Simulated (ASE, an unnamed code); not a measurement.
## SnO2(001) slab (96 atoms) in motion

How do the atoms of SnO2(001) slab (96 atoms) move, and what local order do they keep?

Method: Kohn-Sham DFT, PBEsol, PAW (set soft_2), plane waves, in the unnamed code.

## (1) Starting point

The cell holds 96 atoms: 32 Sn and 64 O. Its edges and angles: a = 9.474 Å, b = 9.474 Å, c = 23.151 Å, α = 90.0°, β = 90.0°, γ = 90.0°. It derives from SnO2 (rutile). Rutile SnO2 (cell 4.737, 4.737, 3.186, 90, 90, 90), (001) slab of 4 repeat layers, 2 x 2 surface cells, 12 Å of vacuum; atoms within 3.5 Å of the bottom held; not relaxed, displaced by a Gaussian of 0.02 Å. Vacuum lies along c.

Before any run, some limits are plain. Only the Γ point is sampled, in a cell whose shortest periodic width is 9 Å.

## (2) Single point at the start

The forces at the start show how far the geometry lies from a minimum of this functional.

input.yaml

```yaml
crystal:
  lattice:
    - [9.474, 0.0, 0.0]
    - [0.0, 9.474, 0.0]
    - [0.0, 0.0, 23.151]
  atoms:
    - { symbol: Sn, position: [0.99797, 0.00175, 0.25974] }
    - { symbol: Sn, position: [0.25095, 0.25062, 0.32914] }
    - { symbol: O, position: [0.15302, 0.15437, 0.25937] }
    - { symbol: O, position: [0.34694, 0.34778, 0.25783] }
    - { symbol: O, position: [0.09581, 0.40234, 0.32783] }
    - { symbol: O, position: [0.40421, 0.09807, 0.32849] }
    - { symbol: Sn, position: [0.00322, 0.99862, 0.39673] }
    - { symbol: Sn, position: [0.24714, 0.25285, 0.46668] }
    - { symbol: O, position: [0.15544, 0.15477, 0.39733] }
    - { symbol: O, position: [0.34535, 0.34763, 0.39726] }
    - { symbol: O, position: [0.09452, 0.40228, 0.46488] }
    - { symbol: O, position: [0.40407, 0.09926, 0.46558] }
    - { symbol: Sn, position: [0.99942, 0.00109, 0.5343] }
    - { symbol: Sn, position: [0.25142, 0.25272, 0.60239] }
    - { symbol: O, position: [0.15398, 0.15091, 0.5344] }
    - { symbol: O, position: [0.34552, 0.34875, 0.53544] }
    - { symbol: O, position: [0.09519, 0.40024, 0.60173] }
    - { symbol: O, position: [0.40325, 0.09624, 0.60306] }
    - { symbol: Sn, position: [0.99765, 0.00018, 0.66997] }
    - { symbol: Sn, position: [0.25041, 0.2456, 0.74159] }
    - { symbol: O, position: [0.15722, 0.15042, 0.67266] }
    - { symbol: O, position: [0.3496, 0.34714, 0.67018] }
    - { symbol: O, position: [0.0965, 0.40208, 0.74018] }
    - { symbol: O, position: [0.40369, 0.09718, 0.74056] }
    - { symbol: Sn, position: [0.99934, 0.50206, 0.25886] }
    - { symbol: Sn, position: [0.25166, 0.7462, 0.32515] }
    - { symbol: O, position: [0.15217, 0.65285, 0.25978] }
    - { symbol: O, position: [0.34247, 0.85081, 0.25914] }
    - { symbol: O, position: [0.09126, 0.90375, 0.32742] }
    - { symbol: O, position: [0.40227, 0.59606, 0.32793] }
    - { symbol: Sn, position: [3.0e-05, 0.50065, 0.39739] }
    - { symbol: Sn, position: [0.24809, 0.74978, 0.466] }
    - { symbol: O, position: [0.15036, 0.65199, 0.39668] }
    - { symbol: O, position: [0.34385, 0.85077, 0.39664] }
    - { symbol: O, position: [0.09825, 0.90236, 0.46564] }
    - { symbol: O, position: [0.40446, 0.59643, 0.46498] }
    - { symbol: Sn, position: [0.99768, 0.49801, 0.53523] }
    - { symbol: Sn, position: [0.25226, 0.75111, 0.60328] }
    - { symbol: O, position: [0.15643, 0.65339, 0.53464] }
    - { symbol: O, position: [0.34611, 0.84619, 0.53611] }
    - { symbol: O, position: [0.09593, 0.90574, 0.60348] }
    - { symbol: O, position: [0.40503, 0.59831, 0.60239] }
    - { symbol: Sn, position: [0.99895, 0.5032, 0.67033] }
    - { symbol: Sn, position: [0.24979, 0.75306, 0.74071] }
    - { symbol: O, position: [0.15622, 0.65294, 0.67335] }
    - { symbol: O, position: [0.3513, 0.84541, 0.6728] }
    - { symbol: O, position: [0.09728, 0.90442, 0.74163] }
    - { symbol: O, position: [0.40308, 0.59549, 0.74119] }
    - { symbol: Sn, position: [0.50049, 0.99665, 0.25872] }
    - { symbol: Sn, position: [0.74927, 0.25337, 0.32907] }
    - { symbol: O, position: [0.65482, 0.15656, 0.25976] }
    - { symbol: O, position: [0.84679, 0.34351, 0.25942] }
    - { symbol: O, position: [0.59704, 0.40367, 0.32918] }
    - { symbol: O, position: [0.9045, 0.09743, 0.32686] }
    - { symbol: Sn, position: [0.49532, 0.99792, 0.3957] }
    - { symbol: Sn, position: [0.75047, 0.25103, 0.46611] }
    - { symbol: O, position: [0.65264, 0.15513, 0.39539] }
    - { symbol: O, position: [0.84662, 0.34998, 0.39836] }
    - { symbol: O, position: [0.59602, 0.40709, 0.46501] }
    - { symbol: O, position: [0.90057, 0.09515, 0.46451] }
    - { symbol: Sn, position: [0.49802, 0.00062, 0.53581] }
    - { symbol: Sn, position: [0.74726, 0.25132, 0.60254] }
    - { symbol: O, position: [0.65315, 0.15455, 0.53675] }
    - { symbol: O, position: [0.84445, 0.34593, 0.53424] }
    - { symbol: O, position: [0.59125, 0.4041, 0.60237] }
    - { symbol: O, position: [0.90165, 0.0941, 0.60368] }
    - { symbol: Sn, position: [0.50267, 0.99874, 0.67185] }
    - { symbol: Sn, position: [0.75009, 0.25317, 0.74016] }
    - { symbol: O, position: [0.65257, 0.15314, 0.67258] }
    - { symbol: O, position: [0.84726, 0.34668, 0.6719] }
    - { symbol: O, position: [0.59824, 0.40347, 0.74126] }
    - { symbol: O, position: [0.90499, 0.09965, 0.74082] }
    - { symbol: Sn, position: [0.50402, 0.5034, 0.25951] }
    - { symbol: Sn, position: [0.74983, 0.74945, 0.32695] }
    - { symbol: O, position: [0.65322, 0.65221, 0.25823] }
    - { symbol: O, position: [0.84509, 0.84781, 0.26004] }
    - { symbol: O, position: [0.59815, 0.9047, 0.32722] }
    - { symbol: O, position: [0.90116, 0.59385, 0.32778] }
    [... 12 atom lines left out ...]
    - { symbol: Sn, position: [0.50026, 0.50323, 0.67087] }
    - { symbol: Sn, position: [0.75669, 0.75157, 0.74085] }
    - { symbol: O, position: [0.65786, 0.6511, 0.67215] }
    - { symbol: O, position: [0.84618, 0.85072, 0.67235] }
    - { symbol: O, position: [0.59498, 0.9016, 0.74221] }
    - { symbol: O, position: [0.90277, 0.59528, 0.74137] }
kpoints:
  mp_grid: { grid: [1, 1, 1] }
hamiltonian:
  xc: pbesol
scf:
  occupations: { method: gaussian, width: 0.025 }
output:
  forces: true
```

Launch:

```bash
dft run input.yaml --threads 4 --pin off --max-ram 8192MiB --backend cpu --events-out ev --progress --plain --runs-dir out
```

Numbers of over 12 decimals in the logs are rounded to 6 here.

The program printed:

```text
Engine: dft, x86_64-unknown-linux-gnu
Pseudopotentials: kind: paw
Pseudopotential: Sn, paw, valence charge 14, recommended cutoff 420 eV (normal), Sn.paw
Pseudopotential: O, paw, valence charge 6, recommended cutoff 420 eV (normal), O.paw
Functional definition: PBEsol
  exchange = pbesol_x
  correlation = pbesol_c
Crystal: 96 atoms, lattice volume = 2077.957 Å³
Basis set: ecut = 420 eV, 40605 PW (Γ), exchange–correlation on 128×128×320 points (8 copies of the dense FFT grid, shifted against one another)
Bands: 512, of which v1, the nominal top of the filled ones, is band 416 counted from 1 (415 counted from 0)
Symmetry: 1 space group operations
Space group: P1 (ITA 1), of the structure as read, at distance tolerance 1.3e-4 Å
k-points: 1
Non-local potential: Sn, projectors of the file, l = 0: 2, l = 1: 2, l = 2: 2, l = 3: 2
Non-local potential: O, projectors of the file, l = 0: 2, l = 1: 2, l = 2: 1
PAW form: soft (Blöchl's): semilocal exchange-correlation on the pseudo side does not see the compensation charge
PAW frozen core: Sn, regenerated for the run's functional, and the local potential with it (the file was generated under x = pbe(κ = 0.804, μ = 0.219515), c = pbe(β = 0.066725))
PAW frozen core: O, regenerated for the run's functional, and the local potential with it (the file was generated under x = pbe(κ = 0.804, μ = 0.219515), c = pbe(β = 0.066725))
PAW one-centre angular grid: Sn, 590 points (default); XC on 64 Gauss nodes
PAW one-centre angular grid: O, 110 points (default); XC on 64 Gauss nodes
Initial density: superposition of atomic densities (neutral atoms: chi_scale 0, normalization atom), corrected by the library's trained network
Initial wavefunctions: pseudopotential atomic-orbital guess
Functional: x = pbesol(κ = 0.804, μ = 0.123457), c = pbesol(β = 0.046)
SCF iter   1: F=—  HF=-226259.836696 eV  |F-HF|=—  |Δ(HF+E_count)|=         —  Δρ=1.40e-2  dr2=6.05e0  ethr=1.77e-3  ⟨swp⟩=6.0  Hψ=1951  notcnv=0  defer=63
preconditioner: auto → LDOS  [metal: Δε(μ)=0.011 eV  Ē_g=18.249 eV  σ=0.025 eV  W_gap=0.25  n_scr=444 (ndim 8)  ℏωp=23.5 eV  f_vac=0.407  D(μ)=85.76/eV (n_scr^D=684)  β→1.0]
SCF iter   2: F=—  HF=-226259.716350 eV  |F-HF|=—  |Δ(HF+E_count)|=   1.20e-1  Δρ=1.36e-2  dr2=5.46e0  ethr=7.27e-4  ⟨swp⟩=3.0  Hψ=844  notcnv=0  defer=87
SCF iter   3: F=—  HF=-226258.816819 eV  |F-HF|=—  |Δ(HF+E_count)|=   9.00e-1  Δρ=7.62e-3  dr2=2.63e0  ethr=6.56e-4  ⟨swp⟩=2.0  Hψ=673  notcnv=0  defer=57
automatic band count: iteration 3 solves 482 bands in place of 512: the levels show a gap, and the empty bands left out lie too high to hold charge; the band table lists the bands solved (type scf.n_extra_bands for more)
SCF iter   4: F=—  HF=-226258.826061 eV  |F-HF|=—  |Δ(HF+E_count)|=   9.24e-3  Δρ=6.30e-3  dr2=1.51e0  ethr=3.16e-4  ⟨swp⟩=4.0  Hψ=863  notcnv=0  defer=87
automatic band count: iteration 4 solves 512 bands in place of 482: the levels no longer show a gap clear of their residuals, so the SCF keeps every band
SCF iter   5: F=—  HF=-226258.767644 eV  |F-HF|=—  |Δ(HF+E_count)|=   5.84e-2  Δρ=2.59e-3  dr2=1.55e-1  ethr=1.82e-4  ⟨swp⟩=1.0  Hψ=589  notcnv=0  defer=87
SCF iter   6: F=—  HF=-226258.781793 eV  |F-HF|=—  |Δ(HF+E_count)|=   1.41e-2  Δρ=1.33e-3  dr2=9.00e-2  ethr=1.86e-5  ⟨swp⟩=2.0  Hψ=626  notcnv=0  defer=87
SCF iter   7: F=—  HF=-226258.786862 eV  |F-HF|=—  |Δ(HF+E_count)|=   5.07e-3  Δρ=1.17e-3  dr2=4.05e-2  ethr=1.08e-5  ⟨swp⟩=1.0  Hψ=425  notcnv=0  defer=87
SCF iter   8: F=—  HF=-226258.787233 eV  |F-HF|=—  |Δ(HF+E_count)|=   3.71e-4  Δρ=8.12e-4  dr2=2.15e-2  ethr=4.87e-6  ⟨swp⟩=1.0  Hψ=425  notcnv=0  defer=87
SCF iter   9: F=—  HF=-226258.786840 eV  |F-HF|=—  |Δ(HF+E_count)|=   3.93e-4  Δρ=5.98e-4  dr2=1.06e-2  ethr=2.59e-6  ⟨swp⟩=2.0  Hψ=432  notcnv=0  defer=87
SCF iter  10: F=—  HF=-226258.786553 eV  |F-HF|=—  |Δ(HF+E_count)|=   2.88e-4  Δρ=4.08e-4  dr2=5.87e-3  ethr=1.27e-6  ⟨swp⟩=2.0  Hψ=436  notcnv=0  defer=87
[...]
SCF iter  16: F=—  HF=-226258.788699 eV  |F-HF|=—  |Δ(HF+E_count)|=   1.95e-3  Δρ=3.83e-5  dr2=4.76e-5  ethr=8.57e-9  ⟨swp⟩=2.0  Hψ=426  notcnv=0  defer=87
SCF iter  17: F=—  HF=-226258.788701 eV  |F-HF|=—  |Δ(HF+E_count)|=   2.13e-6  Δρ=3.31e-5  dr2=3.28e-5  ethr=5.72e-9  ⟨swp⟩=1.0  Hψ=425  notcnv=0  defer=87
SCF iter  18: F=—  HF=-226258.788703 eV  |F-HF|=—  |Δ(HF+E_count)|=   1.74e-6  Δρ=2.16e-5  dr2=1.61e-5  ethr=3.94e-9  ⟨swp⟩=2.0  Hψ=428  notcnv=0  defer=87
SCF iter  19: F=—  HF=-226258.788708 eV  |F-HF|=—  |Δ(HF+E_count)|=   5.13e-6  Δρ=1.57e-5  dr2=7.79e-6  ethr=1.93e-9  ⟨swp⟩=2.0  Hψ=646  notcnv=0  defer=87
SCF iter  20: F=—  HF=-226258.788708 eV  |F-HF|=—  |Δ(HF+E_count)|=   5.14e-7  Δρ=1.25e-5  dr2=4.99e-6  ethr=9.36e-10  ⟨swp⟩=1.0  Hψ=425  notcnv=0  defer=87
SCF iter  21: F=—  HF=-226258.788710 eV  |F-HF|=—  |Δ(HF+E_count)|=   1.61e-6  Δρ=9.23e-6  dr2=1.85e-6  ethr=6.00e-10  ⟨swp⟩=2.0  Hψ=648  notcnv=0  defer=87
SCF iter  22: F=—  HF=-226258.788711 eV  |F-HF|=—  |Δ(HF+E_count)|=   8.10e-7  Δρ=6.10e-6  dr2=7.91e-7  ethr=2.23e-10  ⟨swp⟩=2.0  Hψ=618  notcnv=0  defer=87
SCF iter  23: F=—  HF=-226258.788711 eV  |F-HF|=—  |Δ(HF+E_count)|=   1.63e-7  Δρ=3.81e-6  dr2=4.46e-7  ethr=9.51e-11  ⟨swp⟩=2.0  Hψ=438  notcnv=0  defer=87
SCF iter  24: F=—  HF=-226258.788711 eV  |F-HF|=—  |Δ(HF+E_count)|=   2.39e-7  Δρ=2.52e-6  dr2=1.96e-7  ethr=5.35e-11  ⟨swp⟩=2.0  Hψ=426  notcnv=0  defer=87
SCF iter  25: F=-226258.788711 eV  HF=-226258.788711 eV  |F-HF|=1.64e-8  |Δ(HF+E_count)|=   1.29e-7  Δρ=1.62e-6  dr2=8.04e-8  ethr=1.20e-11  ⟨swp⟩=4.0  Hψ=1312  notcnv=0
SCF 1 converged in 25 iterations: F = -226258.788711 eV  dr2 = 8.04e-8
  greatest PAW one-centre occupation: 0.997 electrons in one spin orbital (limit 2), on the Sn atom at site 84 (counted from 0), in its partial waves of l = 2
SCF converged after 25 iterations
Free energy (F): -226258.788711 eV
Harris-Foulkes:  -226258.788711 eV  (|F-HF|=1.64e-8)
Internal energy: -226258.747641 eV  (E = F + TS)
E sigma→0 (E₀):  -226258.768176 eV
Entropy (-TS):   -0.041070 eV (-0.428 meV/atom)
Fermi energy:    2.510923 eV
--- Per-component energies (eV) ---
  E_band       = -7568.948910
  E_kinetic    = 17233.117457
  E_local      = -595252.575067  (includes V_loc(G=0)·N_el)
  E_nonlocal   = 2219.232562
  E_hartree    = 295674.965655
  E_xc         = -16691.312965
  E_vxc        = -8972.106939  (∫ρ·V_xc dr)
  E_paw        = -140166.136793  (= ΣΔE_a)
  E_vpaw       = -14146.674022  (= ΣTr[D̂ρ^β])
  E_aug_tail   = 0.156976  (compensation charges beyond the density's cutoff)
  E_ewald      = 210712.431235
  E_core_change = 11.373299  (= ΣΔE_core)
  E_smearing   = -0.041070  (= −TS)
  E_closure    = -0.000000  (closes the sum)
  Σ components = -226258.788711   (vs F -226258.788711, Δ=0.00e0)
--- Forces (eV/Å), atoms counted from 1 ---
  atom   1  Sn     0.08409232     0.02353924     1.82391898
  atom   2  Sn    -0.01663422     0.15780274    -1.71859067
  atom   3  O     -0.97685037    -1.06131959    -1.13765302
  atom   4  O      1.18206148     1.20554564    -0.96748772
  atom   5  O      0.13706899    -0.08644187     0.03454514
  atom   6  O     -0.20101140     0.19730304    -0.50698631
  atom   7  Sn    -0.69078136     0.01210094    -0.30007878
  atom   8  Sn     0.61045725    -0.37376906    -0.55854222
  atom   9  O     -0.47965571    -0.48679161     0.31582342
  atom  10  O      0.24095493     0.31309123     0.34848557
  atom  11  O      0.06121186    -0.01457439     0.65549628
  atom  12  O     -0.00911285    -0.01722736     0.20142351
  atom  13  Sn    -0.04704390    -0.07173360    -0.13690996
  atom  14  Sn    -0.06026975    -0.78895037     1.15234778
[...]
atom  95  O      1.29097853    -1.23907218     1.14862586
  atom  96  O     -0.78904109     0.94564335     1.08230780
  max |Σ_I F_I| component: 4.71e-5 eV/Å
```

The job ended after 36 s (4 threads of Intel Xeon Platinum 8559C (Emerald Rapids), shared host; peak memory 3 GiB).

Numbers from this run:

- free energy: -226258.7887 eV
- free energy per atom: -2356.8624 eV/atom
- SCF cycles: 25
- r.m.s. force component: 0.7715 eV/Å
- longest force: 3.044 eV/Å
- Fermi energy: 2.511 eV

The r.m.s. force component of 0.77 eV/Å sets the starting point.

Neighbours are counted within 2.48 Å (O-Sn).

Length of the force by element and coordination:

```csv
element,coordination,atoms,mean length of the force (eV/Å),spread,least,most
O,all,64,0.973,0.663,0.145,2.40
O,2,16,1.97,0.251,1.59,2.40
O,3,48,0.640,0.349,0.145,1.64
Sn,all,32,1.44,0.718,0.162,3.04
Sn,4,8,2.32,0.342,1.83,3.04
Sn,6,24,1.15,0.552,0.162,2.63
```

(Part 1 of 3 ends here.)

[Logs are printed without paths, hosts, clocks, repeated set-up lines and the standing remarks that a program may print on its own settings, such as how far it seeks lower states.]

[Hosts, paths, dates, database ids (printed as entryN), source tags and the programs' standing remarks are cut or masked in the printed files.]
